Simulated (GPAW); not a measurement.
# Core-hole calculation of the As K edge in zinc-blende (GaAs)₁₋ₓ(InAs)ₓ at x = 0.125, part 2 of 3

Aim: the As K edge in zinc-blende (GaAs)₁₋ₓ(InAs)ₓ at x = 0.125, one member of a composition series.

GPAW 26.7.0; X-ray absorption from dipole matrix elements to empty bands, plane-wave PAW PBE.

So far. Step 3 (Ground state of the crystal): The mesh shows a gap of only 0.34 eV, so the system is treated as a metal and the core electron is put at the Fermi level (neutral cell).

**5. Spectrum with XCH, As atom 2**

The holes are 8.1 Å apart. In GPAW the data set carries the hole's charge, so charge=0 means a charged cell and charge=-1 a neutral one. The excited electron is kept in the cell, where it fills the lowest empty states and screens the hole. After the field has converged, empty bands are computed with the density fixed and the dipole matrix elements are summed.

The absorber has 4 Ga at 2.47 Å (tetrahedral).

Contents of xas.py:

```python
import numpy as np
from ase import Atoms
from ase.parallel import parprint, paropen
from gpaw import GPAW, PW, FermiDirac, Mixer, MixerDif, setup_paths
from gpaw.test import gen
setup_paths.insert(0, '.')
gen('As', name='fch1s', xcname='PBE', corehole=(1, 0, 1), write_xml=True)
from gpaw.mpi import world
world.barrier()

atoms = Atoms('GaAsGaAsGaAsInAsGaAsGaAsGaAsGaAs',
    cell=[[0, 5.703625, 5.703625],
     [5.703625, 0, 5.703625],
     [5.703625, 5.703625, 0]],
    scaled_positions=[[0.0012807, 0.9998737, 0.0011036],
     [0.1256081, 0.1255685, 0.1256119],
     [0.9999012, 0.0010603, 0.5005645],
     [0.130594, 0.1108132, 0.630465],
     [0.9991043, 0.5003678, 0.9987482],
     [0.1299169, 0.6295305, 0.1094621],
     [0.0009843, 0.4999914, 0.4984034],
     [0.1295741, 0.6305484, 0.6283983],
     [0.5009156, 0.0009996, 0.0004184],
     [0.6263688, 0.1254436, 0.125302],
     [0.5011738, 0.9986297, 0.4999941],
     [0.6250789, 0.1242298, 0.6254578],
     [0.5002479, 0.5003935, 0.0008872],
     [0.6244616, 0.6258685, 0.125839],
     [0.500081, 0.4988034, 0.5007861],
     [0.6117611, 0.6281904, 0.6303008]],
    pbc=True)
atoms.calc = calc = GPAW(legacy_gpaw=True, mode=PW(400, force_complex_dtype=True), xc='PBE', setups={1: 'fch1s'},
    kpts={'size': (3, 3, 3), 'gamma': True}, occupations=FermiDirac(0.1),
    charge=-1, mixer=Mixer(0.1, 5, 50), maxiter=150,
    convergence={'density': 0.0001, 'eigenstates': 1e-6}, txt='scf.txt')
energy = atoms.get_potential_energy() + calc.get_reference_energy()
ef = calc.get_fermi_level()
out = dict(energy=energy, fermi=ef, forces=atoms.get_forces().tolist())
parprint(f'all-electron energy {energy:.4f} eV, Fermi level {ef:.4f} eV')
ev = np.array([[calc.get_eigenvalues(k, s) for k in range(len(calc.get_ibz_k_points()))] for s in range(calc.get_number_of_spins())])
out['homo'], out['lumo'], out['counts'] = ev[ev < ef].max(), ev[ev > ef].min(), sorted(set((ev < ef).sum((0, 2)).tolist()))
out['filled'] = (ev[:, 0] < ef).sum(1).tolist()

from ase.units import Ha
from gpaw.xas import dipole_matrix_elements
nb = int(calc.get_number_of_electrons() / 2) + 190
top, nb = nb, nb + 8 + nb // 12
nscf = calc.fixed_density(kpts={'size': (4, 4, 4), 'gamma': True}, nbands=nb,
    convergence={'bands': top, 'eigenstates': 5e-3}, maxiter=60, txt='nscf.txt')
cell = atoms.cell.array
ops = [cell.T @ U.T @ np.linalg.inv(cell.T) for U in nscf.wfs.kd.symmetry.op_scc]
E = np.arange(-6, 30, 0.1)
fwhm = np.interp(E, [4, 25], [2.14, 3.5])
Y, X, zero, highest = 0, 0, 1e9, 1e9
for spin in range(nscf.get_number_of_spins()):
    wfs = nscf.wfs
    mine = wfs.bd.get_slice()  # this rank's bands
    A = dipole_matrix_elements(wfs.setups[1])
    eps = np.zeros((wfs.kd.nibzkpts, nb))
    d = np.zeros((3, A.shape[1], wfs.kd.nibzkpts, nb), complex)
    for kpt in wfs.kpt_u:
        if kpt.s == spin and 1 in kpt.P_ani:
            eps[kpt.k, mine] = kpt.eps_n * Ha
            d[:, :, kpt.k, mine] = (kpt.weight * wfs.nspins / 2) ** 0.5 * np.inner(A, kpt.P_ani[1])
    world.sum(eps)
    world.sum(d)
    T = np.einsum('amkn,bmkn->abkn', d, d.conj()).real
    T = sum(np.einsum('ai,ijkn,bj->abkn', R, T, R) for R in ops) / len(ops)
    empty = eps > ef
    zero, highest = min(zero, eps[empty].min()), min(highest, eps[:, top - 1].min())
    lines = [(eps, T, empty)] if spin == 0 else lines + [(eps, T, empty)]
for eps, T, empty in lines:
    f = np.einsum('aakn->akn', T).reshape(3, -1)
    x = eps.ravel() - zero
    w = np.interp(x, E, fwhm) / 2.35482
    g = np.exp(-0.5 * ((E[:, None] - x) / w) ** 2) / (w * (2 * np.pi) ** 0.5)
    Y = Y + (f * empty.ravel()) @ g.T
    X = X + (f * ~empty.ravel()) @ g.T
out.update(E=E.round(2).tolist(), xas=Y.tolist(), xes=X.tolist(), zero=zero, valid=highest - zero, nk=len(eps), nb=nb)
for i in range(0, len(E), 10):
    parprint(f'{E[i]:7.2f}', *(f'{v:10.3e}' for v in Y[:, i]))
import json
with paropen('out.json', 'w') as f:
    json.dump(out, f)
```

Started as:

```sh
$ OMP_NUM_THREADS=1 mpirun -n 4 gpaw python xas.py
```

Numbers of over 12 decimals in the logs are rounded to 6 here.

The log of the run:

```text
Input parameters:
  charge: -1
  convergence: {density: 0.0001,
                eigenstates: 1e-06}
  kpts: {gamma: True,
         size: (3, 3, 3)}
  maxiter: 150
  mixer: {backend: pulay,
          beta: 0.1,
          method: separate,
          nmaxold: 5,
          weight: 50}
  mode: {ecut: 400.0,
         force_complex_dtype: True,
         name: pw}
  occupations: {fixmagmom: False,
                name: fermi-dirac,
                width: 0.1}
  setups: {1: fch1s}
  xc: PBE

Initialize ...

[... PAW data sets ...]

Reference energy: -1010280.304882  # eV

Spin-paired calculation

[... convergence settings ...]
Symmetries present (total): 1
  [... symmetry matrices ...]

27 k-points: 3 x 3 x 3 Monkhorst-Pack grid
14 k-points in the irreducible part of the Brillouin zone
       k-points in crystal coordinates                weights
   0:     0.00000000    0.00000000    0.00000000          1/27
   1:     0.00000000    0.00000000    0.33333333          2/27
   2:     0.00000000    0.33333333   -0.33333333          2/27
   3:     0.00000000    0.33333333    0.00000000          2/27
   4:     0.00000000    0.33333333    0.33333333          2/27
   5:     0.33333333   -0.33333333   -0.33333333          2/27
   6:     0.33333333   -0.33333333    0.00000000          2/27
   7:     0.33333333   -0.33333333    0.33333333          2/27
   8:     0.33333333    0.00000000   -0.33333333          2/27
   9:     0.33333333    0.00000000    0.00000000          2/27
          ...
  13:     0.33333333    0.33333333    0.33333333          2/27

Wave functions: Plane wave expansion
  Cutoff energy: 400.000 eV
  Number of coefficients (min, max): 6726, 6748
  Pulay-stress correction: 0.000000 eV/Ang^3 (de/decut=0.000000)
  Using FFTW library
  Wavefunction extrapolation:
    Improved wavefunction reuse through dual PAW basis

Occupation numbers: Fermi-Dirac:
  width: 0.1000  # eV

Eigensolver
   Davidson(niter=2)

Densities:
  Coarse grid: 40*40*40 grid
  Fine grid: 80*80*80 grid
  Total Charge: 0.000000

Density mixing:
  Method: separate
  Backend: pulay
  Linear mixing parameter: 0.1
  old densities: 5
  Width of damping distribution: 1.1
  Damping of long wavelength oscillations: 50

[... Hamiltonian set-up ...]
Number of atoms: 16
Number of atomic orbitals: 69
Number of bands in calculation: 49
Number of valence electrons: 75
Bands to converge: occupied

... initialized

Initializing position-dependent things.

Density initialized from atomic densities
Creating initial wave functions:
  49 bands from LCAO basis set

                                   Ga

                                Ga
                             As
                   Ga
                    As
                         Ga
                Ga    As
             As            As
                     Ga
                  As
         Ga            In
                    As
           As

Atomic positions and initial magnetic moments

Positions:
   0 Ga     5.709199    0.013599    5.710209    ( 0.0000,  0.0000,  0.0000)
   1 As     1.432639    1.432865    1.432617    ( 0.0000,  0.0000,  0.0000)
   2 Ga     2.861080    8.558094    5.709109    ( 0.0000,  0.0000,  0.0000)
   3 As     4.227973    4.340795    1.376896    ( 0.0000,  0.0000,  0.0000)
   4 Ga     8.550395   11.395001    8.552427    ( 0.0000,  0.0000,  0.0000)
   5 As     4.214937    1.365328    4.331603    ( 0.0000,  0.0000,  0.0000)
   6 In     5.694470    2.848320    2.857378    ( 0.0000,  0.0000,  0.0000)
[...]
13 As     4.287458    4.279433    7.131414    ( 0.0000,  0.0000,  0.0000)
  14 Ga     5.701284    5.708571    5.697262    ( 0.0000,  0.0000,  0.0000)
  15 As     7.177962    7.084255    7.072218    ( 0.0000,  0.0000,  0.0000)

Unit cell:
           periodic     x           y           z      points  spacing
  1. axis:    yes    0.000000    5.703625    5.703625    40     0.1646
  2. axis:    yes    5.703625    0.000000    5.703625    40     0.1646
  3. axis:    yes    5.703625    5.703625    0.000000    40     0.1646

  Lengths:   8.066144   8.066144   8.066144
  Angles:   60.000000  60.000000  60.000000

Effective grid spacing dv^(1/3) = 0.1797

iter:   1   -77.543087
iter:   2   -76.054273   -2.13  -0.91
iter:   3   -74.423165   -1.48  -0.96
iter:   4   -74.434038   -2.47  -1.21
iter:   5   -74.387656   -2.63  -1.38
iter:   6   -74.379918   -2.92  -1.89
iter:   7   -74.361099c  -3.37  -2.21
iter:   8   -74.361475c  -4.22  -2.72
iter:   9   -74.360070c  -4.60  -2.68
iter:  10   -74.360075c  -5.67  -3.16
iter:  11   -74.360238c  -5.17  -3.25
iter:  12   -74.360071c  -5.56  -3.12
iter:  13   -74.360072c  -6.84c -3.88
iter:  14   -74.360066c  -7.37c -3.97
iter:  15   -74.360069c  -6.87c -4.05c

Converged after 15 iterations.

Dipole moment: (-30.099676, -28.273495, -28.164143) |e|*Ang

Energy contributions relative to reference atoms: (reference = -1010280.304882)

Kinetic:       +241.483695
Potential:     -218.519979
External:        +0.000000
XC:             -97.694525
Entropy (-ST):   -0.053668
Local:           +0.397574
SIC:             +0.000000
--------------------------
Free energy:    -74.386903
Extrapolated:   -74.360069

Showing only first 2 kpts
 Kpt  Band  Eigenvalues  Occupancy
  0    35      4.88036    1.99999
  0    36      4.88265    1.99999
  0    37      4.93166    1.99998
  0    38      5.72951    1.93539

  1    35      4.58315    2.00000
  1    36      4.60880    2.00000
  1    37      5.70663    1.94826
[...]
Fermi level: 6.06947

No gap
No difference between direct/indirect transitions

Forces in eV/Ang:
  0 Ga   -0.43894   -0.50484   -0.49295
  1 As   -0.00767    0.01556    0.01227
  2 Ga    0.48542    0.42849   -0.48864
  3 As    0.00154   -0.00647    0.12769
  4 Ga    0.48856   -0.48245    0.43581
  5 As    0.01239    0.13370   -0.00139
  6 In    0.04157   -0.03474   -0.04506
[...]
13 As    0.00457   -0.00918   -0.11992
 14 Ga   -0.01239    0.03367    0.05196
 15 As   -0.00367    0.00176    0.01348
Scalar-relativistic atomic PBE calculation for As (Arsenic, Z=33)
Core hole in 1s state (1s occupation: 1.0)
600 radial gridpoints.
|------------------------------------------------|
|------------------------------------------------|
[... the atom generator's iteration count ...]

Energy contributions:
-------------------------
Kinetic:    +1851.248669
XC:           -73.531634
Potential:  -3600.166259
-------------------------
Total:      -1822.449223

state      eigenvalue         ekin         rmax
-----------------------------------------------
1s^1.0 :  -445.263957   560.000236        0.030
2s^2.0 :   -58.288052   111.893877        0.167
2p^6.0 :   -52.217924   110.227557        0.132
3s^2.0 :    -8.061247    26.339154        0.508
3p^6.0 :    -5.996830    24.149555        0.501
3d^10.0:    -2.360744    19.310469        0.452
4s^2.0 :    -0.971867     3.776914        1.511
4p^3.0 :    -0.567835     2.620394        1.753
-----------------------------------------------
(units: Bohr and Hartree)

Generating PAW setup
Kinetic energy of the core from tauc = 1855.494658136941
Cutoffs:
rc(s)=2.000
rc(p)=2.000
rc(d)=2.000
rc(vbar)=1.800
rc(comp)=2.000
rc(nct)=2.000

Kinetic energy of the core states: 1835.833659
Charge: 1.0
Core electrons: 27.0
Valence electrons: 5.0
Pseudo-core charge: 0.751850
Shape function alpha=2.500
Pseudo-electron charge 6.366203
state    eigenvalue         norm
--------------------------------
4s(2) :    -0.971867     1.258173
*s    :     0.028133
4p(3) :    -0.567835     1.032669
*p    :     0.432165
*d    :     0.000000
--------------------------------

Diagonalizing with gridspacing h=0.050

state   all-electron     PAW
-------------------------------
4s:      -0.971867    -0.972276
4p:      -0.567835    -0.568225
*d:                   -0.128592
*f:                   -0.019690
-------------------------------
all-electron energy -1010354.6650 eV, Fermi level 6.0695 eV
[...]
27.00  6.720e-08  6.728e-08  6.733e-08
  28.00  5.412e-08  5.409e-08  5.407e-08
  29.00  4.760e-08  4.752e-08  4.736e-08
```

It took 6.8 min on 4 MPI ranks of Arm Neoverse V1, shared host; peak memory 0.75 GiB; 27 min of CPU time.

The As K spectrum, As atom 2, excited-electron core hole (neutral cell) (energy from the lowest empty level; intensity scaled to a mean of 1 over the first 20 eV):

```
E (eV)  intensity
 -2.00       0.02
 -1.25       0.15
 -0.50       0.48
  0.25       0.93
  1.00       1.17
  1.75       1.23
  2.50       1.37
  3.25       1.49
  4.00       1.38
  4.75       1.22
  5.50       1.24
  6.25       1.27
  7.00       1.21
  7.75       1.11
  8.50       1.00
  9.25       0.86
 10.00       0.78
 10.75       0.78
 11.50       0.81
 12.25       0.81
 13.00       0.78
 13.75       0.74
 14.50       0.72
 15.25       0.76
 16.00       0.85
 16.75       0.90
 17.50       0.90
 18.25       0.86
 19.00       0.86
 19.75       0.89
 20.50       0.89
 21.25       0.87
 22.00       0.87
 22.75       0.93
 23.50       1.00
 24.25       1.03
 25.00       0.96
 25.75       0.83
 26.50       0.69
```

Main maxima below 26 eV (height): 3.2 eV (1.49), 6.2 eV (1.28), 12.0 eV (0.81), 17.0 eV (0.91), 20.2 eV (0.89) and 24.2 eV (1.03). A K edge sees empty p states on the absorber.

The energy difference (zero at 11902 eV) isn't read as a photon energy: for so heavy an absorber the terms left out (the hole's spin, the functional's error) amount to tens of eV or more.

**6. Reference energy of the cell**

The absorbing element, whose data set is made anew, changes for the next run, so it gets a reference energy of its own.

Contents of scf.py:

```python
import numpy as np
from ase import Atoms
from ase.parallel import parprint, paropen
from gpaw import GPAW, PW, FermiDirac, Mixer, MixerDif, setup_paths
from gpaw.test import gen
setup_paths.insert(0, '.')
gen('Ga', name='nch1s', xcname='PBE', corehole=(1, 0, 0), write_xml=True)
from gpaw.mpi import world
world.barrier()

atoms = Atoms('GaAsGaAsGaAsInAsGaAsGaAsGaAsGaAs',
    cell=[[0, 5.703625, 5.703625],
     [5.703625, 0, 5.703625],
     [5.703625, 5.703625, 0]],
    scaled_positions=[[0.0012807, 0.9998737, 0.0011036],
     [0.1256081, 0.1255685, 0.1256119],
     [0.9999012, 0.0010603, 0.5005645],
     [0.130594, 0.1108132, 0.630465],
     [0.9991043, 0.5003678, 0.9987482],
     [0.1299169, 0.6295305, 0.1094621],
     [0.0009843, 0.4999914, 0.4984034],
     [0.1295741, 0.6305484, 0.6283983],
     [0.5009156, 0.0009996, 0.0004184],
     [0.6263688, 0.1254436, 0.125302],
     [0.5011738, 0.9986297, 0.4999941],
     [0.6250789, 0.1242298, 0.6254578],
     [0.5002479, 0.5003935, 0.0008872],
     [0.6244616, 0.6258685, 0.125839],
     [0.500081, 0.4988034, 0.5007861],
     [0.6117611, 0.6281904, 0.6303008]],
    pbc=True)
atoms.calc = calc = GPAW(legacy_gpaw=True, mode=PW(400, force_complex_dtype=True), xc='PBE', setups={0: 'nch1s'},
    kpts={'size': (3, 3, 3), 'gamma': True}, occupations=FermiDirac(0.1),
    charge=0, mixer=Mixer(0.1, 5, 50), maxiter=150,
    convergence={'density': 0.0001, 'eigenstates': 1e-6}, txt='scf.txt')
energy = atoms.get_potential_energy() + calc.get_reference_energy()
ef = calc.get_fermi_level()
out = dict(energy=energy, fermi=ef, forces=atoms.get_forces().tolist())
parprint(f'all-electron energy {energy:.4f} eV, Fermi level {ef:.4f} eV')
ev = np.array([[calc.get_eigenvalues(k, s) for k in range(len(calc.get_ibz_k_points()))] for s in range(calc.get_number_of_spins())])
out['homo'], out['lumo'], out['counts'] = ev[ev < ef].max(), ev[ev > ef].min(), sorted(set((ev < ef).sum((0, 2)).tolist()))
out['filled'] = (ev[:, 0] < ef).sum(1).tolist()
import json
with paropen('out.json', 'w') as f:
    json.dump(out, f)
```

Started as:

```sh
$ OMP_NUM_THREADS=1 mpirun -n 4 gpaw python scf.py
```

The log of the run:

```text
Input parameters:
  convergence: {density: 0.0001,
                eigenstates: 1e-06}
  kpts: {gamma: True,
         size: (3, 3, 3)}
  maxiter: 150
  mixer: {backend: pulay,
          beta: 0.1,
          method: separate,
          nmaxold: 5,
          weight: 50}
  mode: {ecut: 400.0,
         force_complex_dtype: True,
         name: pw}
  occupations: {fixmagmom: False,
                name: fermi-dirac,
[...]
4s(2) :    -0.328732     1.135119
*s    :     0.671268
4p(1) :    -0.094810     1.011555
*p    :     0.905190
*d    :     0.000000
--------------------------------

Diagonalizing with gridspacing h=0.050

state   all-electron     PAW
-------------------------------
4s:      -0.328732    -0.328886
4p:      -0.094810    -0.094897
*d:                    0.028969
*f:                    0.063419
-------------------------------
all-electron energy -1022256.9385 eV, Fermi level 5.1936 eV
[key lines of the parts left out:]
Converged after 17 iterations.
Dipole moment: (-29.417887, -27.571165, -27.459973) |e|*Ang
Free energy:    -65.035126
Fermi level: 5.19359
```

Elapsed: 54 s, on 4 MPI ranks; peak memory 0.33 GiB; 3.6 min of CPU time.

Reference energy: -1022256.939 eV with the cores included.

(Part 2 of 3 ends here.)

[Banner, clock and machine lines of the logs are left out without a mark of their own.]

[Logs are printed without paths, hosts, clocks, repeated set-up lines and the standing remarks that a program may print on its own settings, such as how far it seeks lower states.]

[Hosts, paths, dates, database ids (printed as entryN), source tags and the programs' standing remarks are cut or masked in the printed files.]

[Lists of maxima count a maximum above −3 eV only where it reaches 4 % of the highest in the window and stands out from its surroundings by 2 % of it (1.5 % where it reaches 55 %); shoulders and weaker maxima are passed over, and of the rest the first, up to two pre-edge ones and the few strongest are named.]
